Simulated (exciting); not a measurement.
**Core excitons at the Mg K edge of CsMgF3**

How far do the exchange and direct terms reshape the Mg K edge of CsMgF3?

Program: exciting sodium. Level of theory: X-ray absorption, core-level Bethe-Salpeter equation, exchange and statically screened direct term, Tamm-Dancoff, all-electron LAPW+lo LDA. Results are calculated unless marked as measured.

## 1. Starting point

The structure is cubic, space group Pm-3m (No. 221). Conventional cell: a = 4.252 Å, b = 4.252 Å, c = 4.252 Å, α = 90.00°, β = 90.00°, γ = 90.00°. Nearest to Cs lie 12 F at 3.01 Å. Mg has 6 F at 2.13 Å nearest. F has 2 Mg at 2.13 Å and 4 Cs at 3.01 Å nearest. Farther neighbours and most contacts between anions are not listed.

Structure file:

```cif
data_structure
_symmetry_space_group_name_H-M 'P 1'
_symmetry_Int_Tables_number 1
_cell_length_a 4.2523
_cell_length_b 4.2523
_cell_length_c 4.2523
_cell_angle_alpha 90.000
_cell_angle_beta 90.000
_cell_angle_gamma 90.000
_cell_volume 76.89
loop_
_atom_site_label
_atom_site_type_symbol
_atom_site_fract_x
_atom_site_fract_y
_atom_site_fract_z
_atom_site_occupancy
Cs1 Cs 0.00000 0.00000 0.00000 1
Mg2 Mg 0.50000 0.50000 0.50000 1
F3 F 0.50000 0.50000 0.00000 1
F4 F 0.50000 0.00000 0.50000 1
F5 F 0.00000 0.50000 0.50000 1
```

Differences between curves are given as r.m.s. difference over r.m.s. height.

## 2. The self-consistent potential

The species files are the program's own, with muffin-tin radii set in the input.

Contents of input.xml:

```
<input>
  <title>CsMgF3</title>
  <structure speciespath="." autormt="false" epslat="1.0e-5">
    <crystal>
      <basevect>8.0356956264 0.0000000000 0.0000000000</basevect>
      <basevect>0.0000000000 8.0356956264 0.0000000000</basevect>
      <basevect>0.0000000000 0.0000000000 8.0356956264</basevect>
    </crystal>
    <species speciesfile="Cs.xml" rmt="2.464">
      <atom coord="0.0000000000 0.0000000000 0.0000000000"/>
    </species>
    <species speciesfile="Mg.xml" rmt="2.240">
      <atom coord="0.5000000000 0.5000000000 0.5000000000"/>
    </species>
    <species speciesfile="F.xml" rmt="1.657">
      <atom coord="0.5000000000 0.5000000000 0.0000000000"/>
      <atom coord="0.5000000000 0.0000000000 0.5000000000"/>
      <atom coord="0.0000000000 0.5000000000 0.5000000000"/>
    </species>
  </structure>
  <groundstate do="fromscratch" xctype="LDA_PW" ngridk="4 4 4" rgkmax="7" gmaxvr="14" nempty="8" swidth="0.001" maxscl="100" epsengy="1e-5"/>
</input>
```

On the command line:

```console
$ OMP_NUM_THREADS=1 mpirun -n 4 exciting
```

The program printed:

```text
EXCITING SODIUM started
********************************************************************************
* Ground-state run starting from atomic densities                              *
********************************************************************************
+ Starting initialization                                                      +
 Lattice vectors (cartesian) :
      8.0356956264      0.0000000000      0.0000000000
      0.0000000000      8.0356956264      0.0000000000
      0.0000000000      0.0000000000      8.0356956264
 Reciprocal lattice vectors (cartesian) :
      0.7819093205      0.0000000000      0.0000000000
      0.0000000000      0.7819093205      0.0000000000
      0.0000000000      0.0000000000      0.7819093205
 Unit cell volume                           :     518.8841860172
 Brillouin zone volume                      :       0.4780454293
 Species :    1 (Cs)
     parameters loaded from                 :    Cs.xml
     name                                   :    caesium
     nuclear charge                         :     -55.00000000
     electronic charge                      :      55.00000000
     atomic mass                            :  242271.81440000
     muffin-tin radius                      :       2.46400000
     # of radial points in muffin-tin       :     600
     atomic positions (lattice) :
       1 :   0.00000000  0.00000000  0.00000000
 Species :    2 (Mg)
     parameters loaded from                 :    Mg.xml
     name                                   :    magnesium
     nuclear charge                         :     -12.00000000
     electronic charge                      :      12.00000000
     atomic mass                            :   44305.30463000
     muffin-tin radius                      :       2.24000000
     # of radial points in muffin-tin       :     300
     atomic positions (lattice) :
       1 :   0.50000000  0.50000000  0.50000000
 Species :    3 (F)
     parameters loaded from                 :    F.xml
     name                                   :    fluorine
     nuclear charge                         :      -9.00000000
     electronic charge                      :       9.00000000
     atomic mass                            :   34631.97043000
     muffin-tin radius                      :       1.65700000
     # of radial points in muffin-tin       :     250
     atomic positions (lattice) :
       1 :   0.50000000  0.50000000  0.00000000
       2 :   0.50000000  0.00000000  0.50000000
       3 :   0.00000000  0.50000000  0.50000000
 Total number of atoms per unit cell        :       5
 Spin treatment                             :    spin-unpolarised
 Number of Bravais lattice symmetries       :      48
 Number of crystal symmetries               :      48
 k-point grid                               :       4    4    4
 Total number of k-points                   :      10
 k-point set is reduced with crystal symmetries
 R^MT_min * |G+k|_max (rgkmax)              :       7.00000000
 Species with R^MT_min                      :       3 (F)
 Maximum |G+k| for APW functions            :       4.22450211
 Maximum |G| for potential and density      :      14.00000000
 G-vector grid sizes                        :      36    36    36
 Total number of G-vectors                  :   23871
 Maximum angular momentum used for
     APW functions                          :       8
     computing H and O matrix elements      :       8
     potential and density                  :       8
     inner part of muffin-tin               :       2
 Total nuclear charge                       :     -94.00000000
 Total electronic charge                    :      94.00000000
 Total core charge                          :      44.00000000
 Total valence charge                       :      50.00000000
 Number of empty states                     :       8
 Total number of valence states             :      34
 Maximum Hamiltonian size                   :     729
 Maximum number of plane-waves              :     691
 Total number of local-orbitals             :      38
 Exchange-correlation type                  :       3
     Perdew-Wang, Phys. Rev. B 45, 13244 (1992)
 Smearing scheme                            :    Gaussian
 Smearing width                             :       0.00100000
 Using multisecant Broyden potential mixing
+ Ending initialization                                                        +
********************************************************************************
* Groundstate module started                                                   *
********************************************************************************
 Output level for this task is set to normal
+ Self-consistent loop started                                                 +
 Density and potential initialised from atomic data
+ SCF iteration number :    1                                                  +
 Total energy                               :     -8283.71297447
 _______________________________________________________________
 Fermi energy                               :         0.10071339
 Kinetic energy                             :      8785.01400044
 Coulomb energy                             :    -16836.30332520
 Exchange energy                            :      -224.21766359
 Correlation energy                         :        -8.20598612
 DOS at Fermi energy (states/Ha/cell)       :         0.00000000
 Electron charges :
     core                                   :        44.00000000
     core leakage                           :         0.00011941
     valence                                :        50.00000000
     interstitial                           :         5.60731034
     charge in muffin-tin spheres :
                  atom     1    Cs          :        52.13277771
                  atom     2    Mg          :        10.38309574
                  atom     3     F          :         8.62560540
                  atom     4     F          :         8.62560540
                  atom     5     F          :         8.62560540
     total charge in muffin-tins            :        88.39268966
     total charge                           :        94.00000000
 Estimated fundamental gap                  :         0.27394465
        valence-band maximum at   10      0.5000  0.5000  0.5000
     conduction-band minimum at    1      0.0000  0.0000  0.0000
[... further iterations ...]
| Convergence targets achieved. Performing final SCF iteration                 +
 Total energy                               :     -8282.14749755
 _______________________________________________________________
 Fermi energy                               :         0.13752758
 Kinetic energy                             :      8783.43208759
 Coulomb energy                             :    -16833.74728566
 Exchange energy                            :      -223.64945424
 Correlation energy                         :        -8.18284524
 DOS at Fermi energy (states/Ha/cell)       :         0.00000000
 Electron charges :
     core                                   :        44.00000000
     core leakage                           :         0.00011803
     valence                                :        50.00000000
     interstitial                           :         6.14536687
     charge in muffin-tin spheres :
                  atom     1    Cs          :        52.25901298
                  atom     2    Mg          :        10.50494822
                  atom     3     F          :         8.36355731
                  atom     4     F          :         8.36355731
                  atom     5     F          :         8.36355731
     total charge in muffin-tins            :        87.85463313
     total charge                           :        94.00000000
 Estimated fundamental gap                  :         0.23448002
        valence-band maximum at    1      0.0000  0.0000  0.0000
     conduction-band minimum at    1      0.0000  0.0000  0.0000
+ Self-consistent loop stopped                                                 +
 STATE.OUT is written
********************************************************************************
* Groundstate module stopped                                                   *
********************************************************************************
 Total time spent (seconds)                 :        60.15
- CAUTION! Warnings have been written in file WARNING.OUT !                    -
| EXCITING SODIUM stopped                                                      =
```

Elapsed: 62 s, on 4 MPI ranks of Intel Xeon at 2.70GHz, shared host.

The warnings file holds hints only, no warning.

The mesh shows a gap of 6.38 eV. Core levels (Dirac, from the valence top):

```csv
atom,level,energy (eV)
Mg,1s1/2,-1245.2
```

## 3. A richer basis for the empty states

Each species file gets more local orbitals, built from u and its energy derivative at 0.15 Ha and u at 0.9 Ha.

input.xml is that of step 2.

Contents of SPECIES.xml, added lines:

```
<lo l="L">  <!-- L = 0, 1, 2, and 3 from Cs on -->
  <wf matchingOrder="0" trialEnergy="0.1500" searchE="false"/>
  <wf matchingOrder="1" trialEnergy="0.1500" searchE="false"/>
  <wf matchingOrder="0" trialEnergy="0.9000" searchE="false"/>
</lo>
```

On the command line:

```console
$ OMP_NUM_THREADS=1 mpirun -n 4 exciting
```

The program printed:

```text
EXCITING SODIUM started
********************************************************************************
* Ground-state run starting from atomic densities                              *
********************************************************************************
+ Starting initialization                                                      +
[... lattice and species ...]
 Spin treatment                             :    spin-unpolarised
 Number of Bravais lattice symmetries       :      48
[...]
+ Self-consistent loop stopped                                                 +
 STATE.OUT is written
********************************************************************************
* Groundstate module stopped                                                   *
********************************************************************************
 Total time spent (seconds)                 :        80.16
- CAUTION! Warnings have been written in file WARNING.OUT !                    -
| EXCITING SODIUM stopped                                                      =
[key lines of the parts left out:]
Total energy                               :     -8282.14898007
Fermi energy                               :         0.13829640
```

Wall time 81 s (4 MPI ranks).

Against the first ground state the total energy moves by -8 meV an atom and the gap by -0.01 eV.

(Part 1 of 3 ends here.)

[Banner, clock and machine lines of the logs are left out without a mark of their own.]

[Logs are printed without paths, hosts, clocks, repeated set-up lines and the standing remarks that a program may print on its own settings, such as how far it seeks lower states.]

[Hosts, paths, dates, database ids (printed as entryN), source tags and the programs' standing remarks are cut or masked in the printed files.]
